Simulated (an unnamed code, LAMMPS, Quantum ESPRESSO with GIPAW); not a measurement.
# NMR parameters of a model of borosilicate glass, Si7B4K2Li2O22, part 2 of 2

LAMMPS, the unnamed code and Quantum ESPRESSO with GIPAW; PBE.

So far. Step 3 (Field gradients): The largest coupling is 7.3 MHz, on O34 (bridging B-O-B).

## 6. Sites, surroundings and shifts

To read the numbers as a spectroscopist would, each atom is sorted by its first and second neighbours.

Shifts follow from reference lines fitted to measured solids with this functional and these files. 29Si: δ = (307.6 − σ) / 1.246, zero at TMS, fitted to 11 measured sites in Al2Si2O5(OH)4, Al2SiO5, BaSiO3, Li2Si2O5, LiAlSi2O6, Mg3Si4O10(OH)2, Na2Si2O5, SiO2 and SrLi2SiO4 and others, with a scatter of 1.4 ppm (standard error over the points kept); 11B: δ = (94.1 − σ) / 0.982, zero at BF3·OEt2, fitted to 4 measured sites in BN, Ca(BH4)2, CaB2Si2O8 and Na2Al2B2O7, with a scatter of 0.19 ppm (standard error over the points kept); 7Li: δ = (88.02 − σ), zero at aqueous Li+, fitted to 7 measured sites in Li2CO3, Li2O, Li2S, Li2Si2O5, Li3PO4, LiF and SrLi2SiO4, with a scatter of 0.56 ppm (standard error over the points kept). Those crystals were relaxed in atoms and cell by the unnamed code on the PAW set used for this model (soft_1). The σ that goes into the lines is σ_iso plus the shape term of a spherical sample, 7.6 ppm here. The silicon line rests on four-coordinate oxides alone. NaBH4 (an ordered model of a disordered phase, 8 ppm off the line) was left out of the boron fit.

The shieldings hold no macroscopic shape term. Neighbours count within bond cut-offs, each next neighbour once, also across a shared edge; Qn counts bridges to any network cation, and angles are those at anions between two network cations; modifiers count anions within a fixed reach (Li 2.6, Na and Ca 3.0, Sr 3.2, Ba 3.4, K 3.45 Å to O), and bonds to H stay out of an anion's mean; (×n) marks like atoms. Qn is a tetrahedron with n bridging anions; a number in brackets is a coordination number. C_Q is for 11B, 7Li, 17O and 39K.

```
atom       surroundings         further  mean bond (Å)  bridge angle (°)  σ_iso (ppm)  span (ppm)  δ_iso (ppm)  C_Q (MHz)   η_Q
 Si1                 Q4       next 4 Si          1.635               141        428.5        41.7       -103.1          -     -
 Si2                 Q4  next 2 B, 2 Si          1.630               142        433.8        39.1       -107.4          -     -
 Si3                 Q4  next 1 B, 3 Si          1.634               140        427.0        51.2       -101.9          -     -
 Si4                 Q4  next 2 B, 2 Si          1.633               136        424.6        28.1       -100.0          -     -
 Si5                 Q3  next 1 B, 2 Si          1.658               136        408.6       138.4        -87.1          -     -
 Si6                 Q4  next 1 B, 3 Si          1.640               142        426.1        51.1       -101.2          -     -
 Si7                 Q3        next 3 B          1.646               126        409.8       140.4        -88.1          -     -
  B8               B[4]  next 2 B, 2 Si          1.493               131         87.4        18.2         -0.9      -0.74  1.00
  B9               B[4]  next 1 B, 3 Si          1.479               137         88.8         8.8         -2.3      -0.35  0.50
 B10               B[3]       next 3 Si          1.376               136         73.5        17.2         13.2       2.70  0.16
 B11               B[3]  next 1 B, 2 Si          1.380               125         69.9        27.6         17.0       2.52  0.38
 K12               K[7]               -          3.066                 -       1238.5        24.3            -      -1.86  0.77
 K13               K[5]               -          3.038                 -       1239.0        60.8            -       4.27  0.92
Li14              Li[4]               -          1.981                 -        80.92         8.5        -0.47     -0.050  0.95
Li15              Li[4]               -          2.048                 -        80.60        11.6        -0.15     -0.263  0.99
 O16   bridging Si-O-Si  near 1 K, 1 Li          1.649               150        203.0           -            -      -5.96  0.27
 O17    bridging B-O-Si               -          1.517               125        155.9           -            -       5.99  0.81
 O18     bridging B-O-B  near 1 K, 1 Li          1.465               124        113.9           -            -      -4.90  0.34
 O19  non-bridging Si-O  near 1 K, 1 Li          1.576                 -        182.0           -            -      -3.16  0.17
 O20    bridging B-O-Si       near 1 Li          1.575               130        183.2           -            -      -5.59  0.50
 O21    bridging B-O-Si        near 2 K          1.537               122        157.0           -            -      -5.22  0.82
 O22    bridging B-O-Si        near 1 K          1.561               129        171.1           -            -      -5.98  0.49
 O23    bridging B-O-Si       near 1 Li          1.528               128        178.7           -            -      -5.71  0.83
 O24   bridging Si-O-Si        near 1 K          1.645               141        204.0           -            -      -5.79  0.22
 O25    bridging B-O-Si               -          1.548               141        186.2           -            -      -6.62  0.23
 O26   bridging Si-O-Si       near 1 Li          1.676               145        194.3           -            -      -6.08  0.29
 O27   bridging Si-O-Si               -          1.638               128        200.7           -            -      -5.37  0.36
 O28    bridging B-O-Si               -          1.511               152        191.0           -            -      -6.83  0.16
 O29    bridging B-O-Si        near 1 K          1.514               127        176.4           -            -      -6.19  0.83
 O30   bridging Si-O-Si               -          1.673               138        200.1           -            -      -6.06  0.29
 O31  non-bridging Si-O  near 2 K, 1 Li          1.595                 -        182.2           -            -      -3.20  0.07
 O32    bridging B-O-Si               -          1.495               155        173.8           -            -      -6.99  0.44
 O33   bridging Si-O-Si        near 1 K          1.639               142        204.4           -            -      -5.85  0.23
 O34     bridging B-O-B       near 1 Li          1.450               136        195.0           -            -      -7.31  0.38
 O35   bridging Si-O-Si               -          1.631               154        202.2           -            -      -6.60  0.24
 O36   bridging Si-O-Si        near 1 K          1.645               132        194.2           -            -      -5.16  0.57
 O37    bridging B-O-Si               -          1.545               124        183.0           -            -      -6.16  0.35
```

Gathered by surroundings (P_Q = |C_Q| (1 + η²/3)^½):

```
nucleus       surroundings  atoms  scale  mean (ppm)       range (ppm)  mean P_Q (MHz)
   29Si                 Q3      2  δ_iso       -87.6    -88.1 to -87.1               -
   29Si                 Q4      5  δ_iso      -102.7  -107.4 to -100.0               -
    11B               B[3]      2  δ_iso        15.1      13.2 to 17.0            2.65
    11B               B[4]      2  δ_iso        -1.6      -2.3 to -0.9            0.61
    7Li              Li[4]      2  δ_iso       -0.31    -0.47 to -0.15           0.180
    17O     bridging B-O-B      2  σ_iso       154.4    113.9 to 195.0            6.24
    17O    bridging B-O-Si     10  σ_iso       175.6    155.9 to 191.0            6.46
    17O  non-bridging Si-O      2  σ_iso       182.1    182.0 to 182.2            3.19
    17O   bridging Si-O-Si      8  σ_iso       200.4    194.2 to 204.4            5.96
    39K               K[7]      1  σ_iso      1238.5                 -            2.03
    39K               K[5]      1  σ_iso      1239.0                 -            4.84
```

Simulated spectrum: 29Si MAS at 30 kHz, 14.1 T (119.4 MHz), lines broadened by 4 ppm; rigid lattice, with dipolar and J couplings left out.

δ (ppm), intensity and a bar:
```
    -70.3       0.00 
    -71.9       0.00 
    -73.4       0.00 
    -75.0       0.00 
    -76.5       0.00 
    -78.0       0.01 
    -79.6       0.01 
    -81.1       0.01 
    -82.7       0.03 #
    -84.2       0.11 ###
    -85.8       0.34 ##########
    -87.3       0.57 #################
    -87.6       0.58 #################
    -88.8       0.46 ##############
    -90.4       0.19 ######
    -91.9       0.06 ##
    -93.5       0.03 #
    -95.0       0.04 #
    -96.6       0.09 ###
    -98.1       0.29 #########
    -99.6       0.68 ####################
   -101.2       0.99 ##############################
   -101.6       1.00 ##############################
   -102.7       0.87 ##########################
   -104.3       0.50 ###############
   -105.8       0.34 ##########
   -107.4       0.35 ##########
   -108.9       0.22 #######
   -110.4       0.08 ##
   -112.0       0.03 #
   -113.5       0.01 
   -115.1       0.01 
   -116.6       0.01 
   -118.2       0.01 
   -119.7       0.01 
   -121.2       0.00 
   -122.8       0.00 
   -124.2       0.00
```

Well-separated maxima, weaker and overlapping ones left out (ppm: height): -87.6: 0.58, -101.6: 1.00.

Simulated spectrum: 11B fast MAS, 11.7 T (159.9 MHz), central transition to second order, lines broadened by 1.8 ppm; rigid lattice, with dipolar and J couplings and satellite transitions left out.

δ (ppm), intensity and a bar:
```
     24.2       0.00 
     23.1       0.00 
     22.1       0.00 
     21.0       0.00 
     19.9       0.00 
     18.9       0.00 
     17.8       0.01 
     16.8       0.02 #
     15.7       0.06 ##
     14.7       0.10 ###
     13.6       0.12 ####
     12.5       0.15 ####
     11.5       0.18 #####
     10.4       0.24 #######
      9.5       0.26 ########
      9.4       0.26 ########
      8.3       0.24 #######
      7.3       0.19 ######
      6.2       0.16 #####
      5.1       0.13 ####
      4.1       0.13 ####
      3.0       0.14 ####
      2.0       0.13 ####
      0.9       0.08 ###
     -0.1       0.19 ######
     -1.2       0.70 #####################
     -2.1       1.00 ##############################
     -2.3       0.98 #############################
     -3.3       0.38 ###########
     -4.4       0.06 ##
     -5.4       0.02 #
     -6.5       0.01 
     -7.6       0.01 
     -8.6       0.01 
     -9.7       0.00 
    -10.7       0.00 
    -11.8       0.00 
    -12.7       0.00
```

Well-separated maxima, weaker and overlapping ones left out (ppm: height): 9.5: 0.26, -2.1: 1.00.

## 7. What the settings change

One setting is changed on the same model to see how far the values hang on it.

Mean and r.m.s. change of σ_iso (ppm) by element against the run above.

```
                                           run  Si mean  Si r.m.s.  B mean  B r.m.s.  Li mean  Li r.m.s.  O mean  O r.m.s.  K mean  K r.m.s.
atoms and cell as quenched, not relaxed by DFT    +12.1       12.5    +2.6       2.8     +1.1        1.1    +2.2      10.7   +32.5      32.6
```

## 8. Outcome

```yaml
non_bridging_anions_per_network_cation: 0.18
share_of_four_coordinate_boron: 2 of 4
29si_in_q3: 2 atoms, mean δ_iso -87.6 ppm
29si_in_q4: 5 atoms, mean δ_iso -102.7 ppm
11b_b_with_3_neighbours: 2 atoms, mean δ_iso 15.1 ppm, mean P_Q 2.65 MHz
11b_b_with_4_neighbours: 2 atoms, mean δ_iso -1.6 ppm, mean P_Q 0.61 MHz
7li_li_with_4_neighbours: 2 atoms, mean δ_iso -0.31 ppm, mean P_Q 0.18 MHz
17o_bridging_b_o_b: 2 atoms, mean σ_iso 154.4 ppm, mean P_Q 6.24 MHz
17o_bridging_b_o_si: 10 atoms, mean σ_iso 175.6 ppm, mean P_Q 6.46 MHz
17o_non_bridging_si_o: 2 atoms, mean σ_iso 182.1 ppm, mean P_Q 3.19 MHz
17o_bridging_si_o_si: 8 atoms, mean σ_iso 200.4 ppm, mean P_Q 5.96 MHz
39k_k_with_7_neighbours: 1 atom, mean σ_iso 1238.5 ppm, mean P_Q 2.03 MHz
39k_k_with_5_neighbours: 1 atom, mean σ_iso 1239.0 ppm, mean P_Q 4.84 MHz
```

**Reading.** The 37 atoms fall into 11 classes of surroundings; 29Si covers δ_iso -107.4 to -87.1 ppm over Q3 and Q4. The mean 29Si shift falls with the number of bridging anions, by 15 ppm per bridge from Q3 to Q4, the order on which Qn assignments rest, though the sites also differ in their next neighbours, which move the shift too. Higher coordination shields B: the mean shift drops by 17 ppm for each further neighbour. Planar BO3 has the far larger coupling (P_Q 2.6 against 0.6 MHz), which broadens its line and pulls it towards the narrow BO4 line, the more so the weaker the magnet. Non-bridging oxygens have smaller couplings than bridging ones (mean P_Q 3.2 against 6.2 MHz), as their bonds to the modifiers are more ionic. The cell shrank by 8.2 % in volume. With atoms and cell as quenched, not relaxed by DFT the shieldings of K move most, by 32.6 ppm r.m.s. A cell this small, quenched at 100 K/ps, samples local units but gives no reliable shares of them. Strain and the lack of motion tend to raise the couplings of tetrahedral and modifier sites above measured ones. In tests on four oxide crystals this set-up gave field gradients 4 to 9 % above those of a second PAW code at oxygen, and 6 % below at Al in corundum. The response used a single k-point, (¼, ¼, ¼). In tests on three oxide cells of about 25 atoms that left errors of 1 to 3.5 ppm on Si and Al, under 1 ppm on B, Li and H and 5 to 12 ppm on O (r.m.s., against a shifted 2×2×2 mesh); other nuclei were not tested. Spans missed by up to 10 ppm on Si and Al and by tens of ppm on O, so none are given for anions.

[Logs are printed without paths, hosts, clocks, repeated set-up lines and the standing remarks that a program may print on its own settings, such as how far it seeks lower states.]

[Hosts, paths, dates, database ids (printed as entryN), source tags and the programs' standing remarks are cut or masked in the printed files.]

[Where a shifted k mesh is named, it is that of the shielding runs; field gradients and relaxations by the unnamed code can have run on the unshifted mesh.]

[This study's Quantum ESPRESSO runs used a patched development version (8.0dev).]
